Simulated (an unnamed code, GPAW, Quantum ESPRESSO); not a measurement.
# Photoemission of the MXene Zr3N2 with Br ends, part 2 of 7

Wanted: the XPS lines and the band structure of the MXene Zr3N2 with Br ends.

unnamed code, Quantum ESPRESSO 7.5 and GPAW 26.7.0; DFT, PBEsol, plane-wave PAW, default files, scalar-relativistic (the session's first sound run).

So far, work function, upper face (eV): step 2 (relaxing the atoms) 3.55.

## (3) Layer-resolved bands, DOS and potential

The main run: bands along the zone's path, each state's share in the top and middle regions, the DOS and the planar potential.

input.yaml reads:

```yaml
crystal:
  lattice:
    - [3.3702037123, 0.0, 0.0]
    - [-1.6851018561, 2.9186820308, 0.0]
    - [0.0, 0.0, 23.5]
  atoms:
    - { symbol: Br, position: [0.6666666667, 0.3333333333, 0.6853757923] }
    - { symbol: Zr, position: [0.3333333333, 0.6666666667, 0.6021460072] }
    - { symbol: "N", position: [0.0, 0.0, 0.5553194388] }
    - { symbol: Zr, position: [0.6666666667, 0.3333333333, 0.5] }
    - { symbol: "N", position: [0.3333333333, 0.6666666667, 0.4446805612] }
    - { symbol: Zr, position: [0.0, 0.0, 0.3978539928] }
    - { symbol: Br, position: [0.6666666667, 0.3333333333, 0.3146242077] }
kpoints:
  mp_grid: { grid: [12, 12, 1] }
scf:
  occupations: { method: fermi_dirac, width: 0.05 }
  n_extra_bands: 8
hamiltonian:
  xc: pbesol
  pseudopotentials: { kind: paw }
output:
  forces: true
  write_potential: true
  volumetric_format: []
  efg: { contact_densities: true }
  dos:
    projected: true
    de: 0.05
    e_range: [-30, 12]
    method: { smearing: { sigma: 0.15, scheme: gaussian } }
  eigenstates:
    kpoints:
      - [0.33333333, 0.33333333, 0.0]
      - [0.31666667, 0.31666667, 0.0]
      - [0.3, 0.3, 0.0]
      - [0.28333333, 0.28333333, 0.0]
      - [0.26666667, 0.26666667, 0.0]
      - [0.25, 0.25, 0.0]
      # [... 40 more points ...]
      - [0.36666667, 0.26666667, 0.0]
      - [0.35, 0.3, 0.0]
    e_range: [-8.0, 4.0]
    unfold:
      supercell_matrix: [[1, 0, 0], [0, 1, 0], [0, 0, 1]]
      layers:
        axis: 3
        edges: [0.144411, 0.421267, 0.421367, 0.578633, 0.578733, 0.855588]
```

Launch:

```console
> dft run input.yaml --threads 8 --pin off --max-ram 22528MiB --backend cpu --events-out ev --progress --plain --runs-dir out
```

Numbers of over 12 decimals in the logs are rounded to 6 here.

The program printed:

```text
[...]
Zr: output.efg is read without spin–orbit coupling, which moves field gradients at and beside such atoms by some per cent and up to a factor of two; PAW files take it under magnetization.noncollinear and magnetization.spin_orbit
[...]
Crystal: 7 atoms, lattice volume = 231.159 Å³
Basis set: ecut = 420 eV, 4531 PW (Γ), exchange–correlation on 48×48×320 points (8 copies of the dense FFT grid, shifted against one another)
Bands: 38, of which v1, the nominal top of the filled ones, is band 30 counted from 1 (29 counted from 0)
Symmetry: 12 space group operations
[...]
k-points: 19 of 144
[...]
SCF iter   1: F=—  HF=-18627.249303 eV  |F-HF|=—  |Δ(HF+E_count)|=         —  Δρ=4.91e-3  dr2=3.09e-1  ethr=1.77e-3  ⟨swp⟩=8.8  Hψ=3812  notcnv=0
[...]
SCF iter   7: F=-18627.209465 eV  HF=-18627.209465 eV  |F-HF|=2.76e-8  |Δ(HF+E_count)|=   4.04e-7  Δρ=5.46e-6  dr2=6.92e-8  ethr=1.67e-10  ⟨swp⟩=20.5  Hψ=6913  notcnv=0
SCF 1 converged in 7 iterations: F = -18627.209465 eV  dr2 = 6.92e-8
[...]
NSCF: frozen V_eff on 48 k-points
[...]
SCF converged after 7 iterations
Free energy (F): -18627.209465 eV
[...]
Internal energy: -18627.191266 eV  (E = F + TS)
E sigma→0 (E₀):  -18627.200365 eV
Entropy (-TS):   -0.018199 eV (-2.600 meV/atom)
Fermi energy:    5.035865 eV
[...]
--- Forces (eV/Å), atoms counted from 1 ---
  atom   1  Br     0.00000000     0.00000000    -0.00087012
  atom   2  Zr    -0.00000000    -0.00000000     0.00243282
  atom   3  N      0.00000000    -0.00000000     0.00036955
  atom   4  Zr     0.00000000    -0.00000000     0.00000000
  atom   5  N     -0.00000000     0.00000000    -0.00036955
  atom   6  Zr     0.00000000     0.00000000    -0.00243282
  atom   7  Br    -0.00000000    -0.00000000     0.00087012
  max |Σ_I F_I| component: 9.25e-18 eV/Å
--- PAW observables at the nuclei: V_zz in 10²¹ V/m², potentials from the cell's mean, atoms counted from 1 ---
  atom   1  Br V_zz =   +10.758785   η = 0.0000   by run symmetry: allowed
            electrostatic potential = -4904.327927 V   contact ρ = 292714.748730 e/Å³
  atom   2  Zr V_zz =    +2.348273   η = 0.0000   by run symmetry: allowed
            electrostatic potential = -5917.875957 V   contact ρ = 489705.501807 e/Å³
  atom   3  N  V_zz =    -0.066143   η = 0.0000   by run symmetry: allowed
            electrostatic potential = -509.963624 V   contact ρ = 1404.887650 e/Å³
  atom   4  Zr V_zz =    +1.623749   η = 0.0000   by run symmetry: allowed
            electrostatic potential = -5918.113688 V   contact ρ = 489704.084347 e/Å³
  atom   5  N  V_zz =    -0.066143   η = 0.0000   by run symmetry: allowed
            electrostatic potential = -509.963624 V   contact ρ = 1404.887650 e/Å³
  atom   6  Zr V_zz =    +2.348273   η = 0.0000   by run symmetry: allowed
            electrostatic potential = -5917.875957 V   contact ρ = 489705.501807 e/Å³
  atom   7  Br V_zz =   +10.758785   η = 0.0000   by run symmetry: allowed
            electrostatic potential = -4904.327927 V   contact ρ = 292714.748730 e/Å³
--- Band table (eV; the first three rows and the last of 19) ---
  k-point 0: bands = [... 26 lower, 2.3853, 2.3853, 4.3108, 4.3108, 5.2601, 5.6639, 5.7429, 5.7429, ... 4 higher]
  k-point 1: bands = [... 26 lower, 2.0587, 2.2322, 4.0838, 4.4812, 5.0747, 5.6410, 5.7595, 5.8652, ... 4 higher]
  k-point 2: bands = [... 26 lower, 1.8032, 1.9337, 3.4998, 4.8333, 4.9104, 5.6743, 5.8082, 6.1614, ... 4 higher]
  k-point 18: bands = [... 26 lower, 0.2689, 0.2818, 4.8474, 4.9930, 4.9930, 5.7062, 6.2780, 6.2780, ... 4 higher]
```

It took 5.2 s on 8 threads of Arm Neoverse V2, shared host; peak memory 0.95 GiB.

The column dr2 measures how far the density is from self-consistency, as an energy; F and HF (Harris–Foulkes) agree once it is small.

Numbers from this step:

| Property | Result |
| --- | --- |
| zero of energy | Fermi level |
| share of occupied states in no projected shell | 0.0049 of the occupied states in the window |
| DOS at the Fermi level | 2.190 states/eV/cell |

A(k,E), total over k along the path and E. Zero: Fermi level.

Values in eV⁻¹, 12 rows by 16 columns, each cell a mean:
```
0.6 1.6 1.7 1.7 2.3 3.0 2.3 2.7 3.0 2.3 2.3 3.3 4.1 3.2 1.8 0.5
2.3 1.5 1.2 1.8 2.5 2.4 2.7 2.6 2.3 2.1 2.6 1.5 0.3 1.1 2.1 2.2
2.3 1.2 1.2 1.6 2.0 2.5 3.1 2.8 2.2 2.2 1.0 0.3 0.3 0.6 1.7 3.0
1.7 1.6 0.4 0.4 1.0 1.7 2.2 2.0 1.4 1.1 1.0 1.0 1.0 0.7 0.2 1.1
0.1 0.8 1.9 1.9 1.3 0.8 0.4 0.6 1.1 0.3 0.1 0.1 0.1 0.1 0.7 0.2
0.1 0.1 0.1 0.2 0.2 0.4 1.3 0.7 0.3 1.0 0.8 0.2 0.2 0.7 0.5 0.1
0.1 0.1 0.1 0.2 1.5 3.2 3.2 3.6 2.3 1.8 1.3 1.5 1.5 0.6 0.1 0.1
0.3 0.4 1.0 2.6 2.5 2.0 1.2 1.4 2.3 1.7 2.3 2.3 2.3 1.9 0.5 0.3
5.3 5.5 6.2 4.7 4.2 2.7 2.4 2.5 3.8 4.2 3.8 4.4 4.4 5.1 5.9 5.3
3.4 4.3 2.7 2.8 2.3 3.1 3.1 3.2 2.4 3.0 3.2 2.9 3.2 3.1 3.9 3.5
4.4 3.1 3.5 3.3 2.7 1.4 1.4 1.4 1.9 2.7 2.9 1.7 1.3 1.3 1.8 4.3
0.3 0.4 0.3 0.2 0.5 1.2 1.1 1.1 1.0 0.4 0.7 1.8 2.0 2.1 1.6 0.3
```
Columns: k along the path (Å⁻¹) from 0 to 2.94; rows upwards: E (eV) from -7.7 to 2.34.

A(k,E), top over k along the path and E. Zero: Fermi level.

Values in eV⁻¹, 12 rows by 16 columns, each cell a mean:
```
0.20 0.44 0.48 0.54 0.55 0.75 0.62 0.68 0.71 0.58 0.73 0.98 1.14 0.98 0.63 0.15
0.77 0.49 0.39 0.59 0.84 0.78 0.82 0.81 0.79 0.74 0.80 0.45 0.09 0.29 0.59 0.77
0.68 0.43 0.41 0.51 0.61 0.71 0.85 0.78 0.61 0.59 0.28 0.09 0.07 0.18 0.52 0.84
0.41 0.37 0.11 0.10 0.24 0.37 0.43 0.41 0.35 0.32 0.30 0.28 0.28 0.20 0.07 0.27
0.03 0.19 0.47 0.46 0.30 0.17 0.09 0.13 0.23 0.08 0.03 0.03 0.03 0.03 0.17 0.06
0.02 0.03 0.04 0.05 0.06 0.15 0.57 0.31 0.10 0.21 0.16 0.05 0.04 0.16 0.11 0.02
0.03 0.03 0.04 0.09 0.68 1.43 1.45 1.60 1.04 0.77 0.45 0.40 0.36 0.14 0.03 0.03
0.07 0.10 0.33 1.05 0.95 0.71 0.35 0.44 0.87 0.58 0.85 0.88 0.86 0.66 0.11 0.07
1.05 1.22 1.67 1.10 1.20 0.60 0.49 0.53 0.99 1.11 0.85 1.00 0.98 1.24 1.39 1.05
1.23 1.54 0.82 0.97 0.48 0.62 0.65 0.66 0.45 0.86 0.84 0.79 0.90 0.94 1.36 1.26
1.62 1.06 1.19 0.92 0.75 0.45 0.48 0.45 0.57 0.78 1.09 0.60 0.38 0.37 0.55 1.57
0.11 0.17 0.09 0.06 0.15 0.30 0.29 0.30 0.26 0.10 0.19 0.68 0.81 0.83 0.66 0.12
```
Columns: k along the path (Å⁻¹) from 0 to 2.94; rows upwards: E (eV) from -7.7 to 2.34.

A(k,E), middle over k along the path and E. Zero: Fermi level.

Ten even steps from '0' (0.04 eV⁻¹) to '9' (4.25 eV⁻¹), each cell a mean:
```
001222124421112454322245411000
011001100133333211101222331110
211000111002121010022100012112
110001133333433322321000001311
110011111212321112100000000142
410000000011012331111111111004
022000001224442100000000000001
001332222221112100000000000010
000012221000000110000000000100
000000000000000002000000001000
000000000000000000110000010000
000000000001110000002211200000
000000000000000000000111000000
000000000100000100000111100000
011122333222122222222211132110
999876544444444456666677778999
543444544311111222224433345345
123221112356555433443333322321
432234322211221122211000112234
111122232111001112211111110011
000000001110001110011100001100
000000000011111000000111110000
```
Columns: k along the path (Å⁻¹) from 0 to 2.94; rows upwards: E (eV) from -7.7 to 2.34.

Peaks of A(k,E) at the labelled points: for each region the eleven nearest the zero at most, each over 6 % of that point's highest, less those above the energy where the solved bands run out; weight and spread sum the levels within three half widths or 0.3 eV, so near peaks share levels. Peaks of the spectral function, the first 40 of 80 rows:

```csv
point,weight on,E (eV),A (1/eV),weight near the peak,rms spread of levels (eV)
K,total,-6.34,12.99,5,0.06
K,total,-5.42,4.786,2,0.093
K,total,-5.08,8.297,3,0.087
K,total,-4.76,10.36,3,0.006
K,total,-0.06,7.504,3,0.069
K,total,0.68,3.534,1,0
K,total,1.24,6.542,2,0
K,top,-6.36,5.311,1.872,0.043
K,top,-5.44,1.806,0.876,0.093
K,top,-5.26,2.125,1.176,0.142
K,top,-5.1,1.592,0.773,0.09
K,top,-4.76,1.816,0.51,0.006
K,top,-0.06,1.8,0.715,0.069
K,top,0.68,1.344,0.39,0
K,top,1.24,2.288,0.701,0
K,middle,-6.24,3.29,1.255,0.057
K,middle,-5.08,5.126,1.452,0.035
K,middle,-4.76,6.714,1.977,0.006
K,middle,-0.06,3.9,1.568,0.069
K,middle,0.68,0.843,0.218,0
K,middle,1.24,1.961,0.596,0
Γ,total,-5.5,3.798,1,0
Γ,total,-4.82,6.61,2,0
Γ,total,-4.18,3.45,1,0
Γ,total,-2.86,7.492,4,0.112
Γ,total,-2.66,7.521,4,0.112
Γ,total,-0.72,6.501,2,0
Γ,total,0.22,3.794,1,0
Γ,total,0.7,9.038,4,0.133
Γ,total,0.96,4.395,3,0.128
Γ,total,1.82,6.57,2,0
Γ,top,-5.48,1.332,0.39,0
Γ,top,-4.82,1.262,0.374,0
Γ,top,-4.18,0.946,0.275,0
Γ,top,-2.86,3.443,1.807,0.112
Γ,top,-2.66,3.303,1.807,0.112
Γ,top,-0.72,1.252,0.38,0
Γ,top,0.24,0.769,0.183,0
Γ,top,0.7,3.081,1.267,0.121
Γ,top,0.96,1.212,1.003,0.118
```

The DOS has structure finer than the step of the table below, so its rows give means over 1 eV, whole bins alone (the curve runs from -30.0 to 2.12 eV). Peaks (eV: height): total -27.3: 17.5, -16.7: 6.51, -6.4: 6.50, -4.8: 14.2; Br 4p -6.4: 2.89, -5.8: 2.93, -4.7: 4.00, -4.0: 2.56; Zr 4d -4.8: 3.24, 0.8: 3.56, 1.3: 3.69, 2.0: 4.55; N 2p -6.3: 1.90, -4.8: 6.77; Zr 5s -28.0: 0.175, -17.3: 0.302, -15.2: 0.418, -6.4: 0.515.

* holds the states left over by the projection beside any projected weight of its own. The DOS by E, zero at the Fermi level; means over each step; 7 of 9 lines; values in states/eV/cell:

```csv
E (eV),total,Br 4p,Zr 4d,N 2p,Zr 5s,Zr 5p*,Br 4s
-29,0.0148,6.9e-5,1.2e-4,7.7e-5,1.0e-4,0,5.4e-5
-28,11.3,0.0442,0.102,0.153,0.0862,0,0.0160
-27,6.65,0.00702,0.0318,0.0508,0.0169,0,0.00161
-26,0,0,0,0,0,0,0
-25,0,0,0,0,0,0,0
-24,0,0,0,0,0,0,0
-23,0,0,0,0,0,0,0
-22,0,0,0,0,0,0,0
-21,0,0,0,0,0,0,0
-20,0,0,0,0,0,0,0
-19,0,0,0,0,0,0,0
-18,0.114,4.8e-4,0.00160,6.5e-5,0.0219,0.00107,0.0882
-17,3.49,0.0295,0.216,8.3e-4,0.216,0.0278,2.99
-16,0.536,0.00145,0.0375,1.7e-4,0.0438,0.00751,0.363
-15,3.81,0.00139,0.619,0.00219,0.296,0.181,0.0486
-14,0.0540,1.9e-5,0.00642,2.4e-5,0.00189,0.00294,0.00116
-13,0,0,0,0,0,0,0
-12,0,0,0,0,0,0,0
-11,0,0,0,0,0,0,0
-10,0,0,0,0,0,0,0
-9,0,0,0,0,0,0,0
-8,0.139,0.0585,0.0342,0.0290,0.0157,6.7e-4,6.0e-4
-7,3.30,1.58,0.657,0.668,0.302,0.0347,0.0425
-6,5.91,2.54,1.27,1.64,0.282,0.0952,0.0626
-5,9.81,2.96,2.17,4.25,0.0803,0.282,0.0425
-4,3.80,2.13,0.594,0.963,0.0157,0.0785,0.0139
-3,1.46,0.865,0.470,0.0993,0.00255,0.0182,0.00246
-2,1.01,0.0851,0.833,0.0703,0.00180,0.0156,4.1e-4
-1,1.29,0.0986,1.05,0.104,0.00547,0.0260,0.00118
0,2.61,0.176,1.98,0.336,0.0181,0.0887,0.00631
1,3.78,0.289,3.02,0.256,0.0292,0.160,0.0155
```

Simulated valence spectra by photon energy, shown to 13 eV, since a deeper line would dwarf them at some energies; the 100 % can be that line's tail at the edge; this run's widths, added to any smearing of the DOS itself: Gaussian 0.3 eV, Lorentzian 0.05 eV. The intensity by binding energy, zero at the Fermi level; values in % of the maximum within 13 eV:

```csv
binding energy (eV),21.2 eV,150 eV,600 eV,1486.7 eV,5414.7 eV
-1.0,0.159,0.138,0.191,0.176,0.147
-0.5,0.380,0.306,0.445,0.386,0.278
0.0,13.3,10.1,15.2,12.4,7.35
0.5,16.9,12.6,19.6,16.1,9.56
1.0,13.7,9.84,16.5,13.8,8.45
1.5,9.91,6.97,12.1,10.1,6.06
2.0,10.7,7.66,12.9,11.0,6.89
2.5,9.59,7.39,11.7,10.6,7.86
3.0,16.0,15.7,20.2,21.8,23.1
3.5,24.7,26.4,31.3,35.6,41.0
4.0,37.5,39.8,45.9,51.2,58.2
4.5,75.4,76.3,77.8,79.6,81.8
5.0,79.5,80.2,80.4,80.9,81.9
5.5,63.6,65.0,71.7,74.5,79.2
6.0,47.6,49.8,56.0,60.1,67.4
6.5,47.0,50.5,56.7,61.9,72.7
7.0,31.2,33.0,38.5,42.2,49.0
7.5,9.99,10.3,12.1,13.0,14.8
8.0,0.683,0.723,0.835,0.903,1.04
8.5,0.266,0.297,0.337,0.368,0.434
9.0,0.172,0.202,0.229,0.251,0.305
9.5,0.124,0.155,0.176,0.195,0.245
10.0,0.0949,0.130,0.146,0.164,0.213
10.5,0.0754,0.115,0.129,0.147,0.198
11.0,0.0616,0.109,0.121,0.139,0.194
11.5,-,0.109,0.120,0.138,0.200
12.0,-,0.117,0.126,0.146,0.217
12.5,-,0.136,0.143,0.164,0.248
```

Maxima picked by a test of local sharpness, so broad peaks and shoulders can be missing; peaks within 0.45 eV of a curve's cut are left out. Valence peaks, by row:

```csv
photon energy (eV),binding energy (eV),height (% of the maximum within 13 eV),main shell,its share (%)
21.2,6.35,50.26,Br 4p,61.3
21.2,5.55,63.98,Br 4p,53.62
21.2,4.75,100,Br 4p,43.07
21.2,1.7,11.7,Zr 4d,85.09
21.2,0.2,23.91,Zr 4d,83.88
150,27.7,140.2,Zr 4p,97.48
150,16.7,113.2,Br 4s,96.27
150,14.95,51.16,N 2s,85.74
150,6.35,53.32,Br 4p,64.27
150,5.55,65.42,Br 4p,58.32
150,4.75,100,Br 4p,47.9
150,1.7,8.292,Zr 4d,75.98
150,0.25,18.37,Zr 4d,75.06
600,27.7,379.2,Zr 4p,99.1
600,16.7,93.51,Br 4s,93.1
600,14.95,50.61,N 2s,75.11
600,6.35,59.34,Br 4p,68.62
600,5.55,72.51,Br 4p,62.52
600,4.75,100,Br 4p,56.91
600,1.7,14.18,Zr 4d,86.72
600,0.2,27.13,Zr 4d,88.54
1487,27.65,640.9,Zr 4p,99.54
1487,16.7,130.1,Br 4s,95.72
1487,14.95,46.29,N 2s,74.65
1487,6.35,64.31,Br 4p,75.39
1487,5.6,75.79,Br 4p,71.79
1487,4.75,100,Br 4p,67.77
1487,4.05,51.68,Br 4p,86.65
1487,1.7,11.99,Zr 4d,81.9
1487,0.2,21.94,Zr 4d,84.57
5415,27.65,1082,Zr 4p,99.67
5415,16.7,312.6,Br 4s,98.46
5415,14.95,45.04,N 2s,71.98
5415,6.4,74.76,Br 4p,78.06
5415,5.65,81.24,Br 4p,80.71
5415,4.7,100,Br 4p,82.36
5415,4,58.58,Br 4p,92.78
5415,1.75,7.301,Zr 4d,62.69
5415,0.2,12.98,Zr 4d,66.63
```

The planar mean, electrostatic potential oscillates, so the rows of the table below give means over windows of 2.64 Å about each position, cut where the curve ends. Its maxima inside the range that stand out by 2 % of the span (Å: eV): 8.2: -3.99, 10.9: -7.49, 12.6: -7.49, 15.3: -3.99. Its minima: 7.3: -14.0, 9.4: -17.2, 11.8: -17.0, 14.1: -17.2, 16.2: -14.0.

From the Fermi level. Planar mean, electrostatic potential against z; means over each step:

```csv
z (Å),"planar mean, electrostatic potential (eV)"
1.32,3.55
3.96,3.54
6.60,-3.82
9.24,-10.7
11.88,-11.0
14.52,-10.9
17.16,-2.43
19.80,3.55
22.44,3.55
```

The intensity has structure finer than the step of the table below, so its rows give means over 1 eV, whole bins alone (the curve runs from -30.0 to 1.43 eV). Peaks (eV: height): Br K-beta valence -5.1: 100.0; Br K-beta valence, E along x -4.6: 92.7; Br K-beta valence, E along y -4.6: 92.7; Br K-beta valence, E along z -5.4: 121; Br L3-N1 -16.8: 100.0.

Shapes are the site's partial DOS without matrix elements, which overweights lines from ligand s bands. Intensity against emission energy less the core level's binding energy, zero at the Fermi level; means over each step; 7 of 10 lines; values in % of the unpolarised maximum:

```csv
emission energy less the core level's binding energy (eV),Br K-beta valence,"Br K-beta valence, E along x","Br K-beta valence, E along y","Br K-beta valence, E along z",Br L3-N1,Zr L-beta2,N K
-29,0.884,0.789,0.789,1.07,0.406,1.85,0.0851
-28,1.19,1.05,1.05,1.47,0.753,3.80,2.57
-27,1.07,0.983,0.983,1.26,0.565,2.81,0.979
-26,0.852,0.810,0.810,0.935,0.491,1.31,0.0354
-25,0.784,0.764,0.764,0.824,0.572,0.912,0.0168
-24,0.801,0.791,0.791,0.821,0.726,0.843,0.0127
-23,0.861,0.857,0.857,0.869,0.972,0.891,0.0116
-22,0.951,0.952,0.952,0.949,1.38,1.02,0.0116
-21,1.07,1.08,1.08,1.06,2.13,1.25,0.0123
-20,1.24,1.25,1.25,1.20,3.71,1.65,0.0135
-19,1.47,1.51,1.51,1.39,8.16,2.50,0.0151
-18,1.83,1.93,1.93,1.65,28.6,4.85,0.0191
-17,2.26,2.40,2.40,1.99,85.5,10.5,0.0335
-16,2.50,2.59,2.59,2.34,47.0,14.5,0.0288
-15,2.82,2.85,2.85,2.77,12.6,20.3,0.0641
-14,3.39,3.40,3.40,3.39,5.13,11.1,0.0379
-13,4.29,4.28,4.28,4.30,2.65,5.52,0.0457
-12,5.67,5.66,5.66,5.69,1.66,4.48,0.0605
-11,7.91,7.91,7.91,7.91,1.16,4.92,0.0849
-10,11.9,12.0,12.0,11.8,0.903,6.56,0.130
-9,19.8,20.1,20.1,19.2,0.809,10.6,0.231
-8,37.1,38.0,38.0,35.5,1.04,22.2,1.19
-7,66.4,65.2,65.2,69.0,2.28,49.0,12.6
-6,91.4,82.9,82.9,109,3.02,79.7,29.6
-5,98.8,90.9,90.9,115,2.36,97.0,71.0
-4,84.4,88.1,88.1,77.0,1.26,69.3,20.4
-3,55.9,64.0,64.0,39.8,0.597,52.2,2.56
-2,31.8,36.4,36.4,22.6,0.358,58.6,1.60
-1,19.2,21.3,21.3,14.8,0.307,65.1,2.24
0,12.4,13.5,13.5,10.2,0.269,49.9,3.48
```

Broadened DOS, unweighted empty DOS against E, zero at the Fermi level; read off at these points:

```csv
E (eV),"broadened DOS, unweighted empty DOS (states/eV/cell)"
-0.925,1.7e-5
-0.825,1.2e-4
-0.725,7.4e-4
-0.625,0.00365
-0.525,0.0147
-0.425,0.0490
-0.325,0.136
-0.225,0.315
-0.125,0.621
-0.025,1.06
0.075,1.58
0.175,2.12
0.275,2.59
0.375,2.97
0.475,3.26
0.575,3.50
0.675,3.69
0.775,3.82
0.875,3.88
0.975,3.88
1.075,3.83
1.175,3.75
1.275,3.60
1.375,3.37
1.475,3.15
```

Recipe: projected DOS times atomic cross section and asymmetry factor (unpolarised light, 54.7° from the beam), occupied states only, Fermi edge at 77 K, a Lorentzian width of 0.05 eV growing by 0 eV per eV of binding energy, and a resolution of 0.3 eV. Each atom is damped by exp[−depth/(λ cos θ)], θ = 75° from the normal, λ from the universal curve. Curves are cut 10 eV under the photon energy, above any shell that the free atom's threshold puts out of reach, or at the lower edge of the window: 11.2 eV at 21.2 eV, 30 eV at 150 eV, 30 eV at 600 eV, 30 eV at 1486.7 eV and 30 eV at 5414.7 eV. A star in tables and legends marks shells that hold the states left over by the projection (0.5 % of the filled ones), a stand-in for orbitals that the files don't project on. Matrix elements of the solid and inelastic losses aren't modelled, nor non-dipole terms, which matter above 3 keV.

How the area divides among the shells (%):

```csv
shell,21.2 eV,150 eV,600 eV,1486.7 eV,5414.7 eV
Br 4s,0.0,17.3,8.8,8.9,13.9
Br 4p,50.9,27.6,20.8,17.5,13.3
Zr 4p,0.0,26.8,50.9,62.5,67.9
Zr 4d,33.1,11.8,13.9,7.7,2.3
N 2s,0.0,7.1,3.9,2.5,1.5
N 2p,15.9,8.9,1.2,0.3,0.1
```

(Continued in part 3 of 7.)

[Logs are printed without paths, hosts, clocks, repeated set-up lines and the standing remarks that a program may print on its own settings, such as how far it seeks lower states.]

[Hosts, paths, dates, database ids (printed as entryN), source tags and the programs' standing remarks are cut or masked in the printed files.]

[Maps of the electrostatic potential energy from the unnamed code leave out the sawtooth potential of an applied field or a dipole correction, so their vacuum need not be flat; work functions include it.]
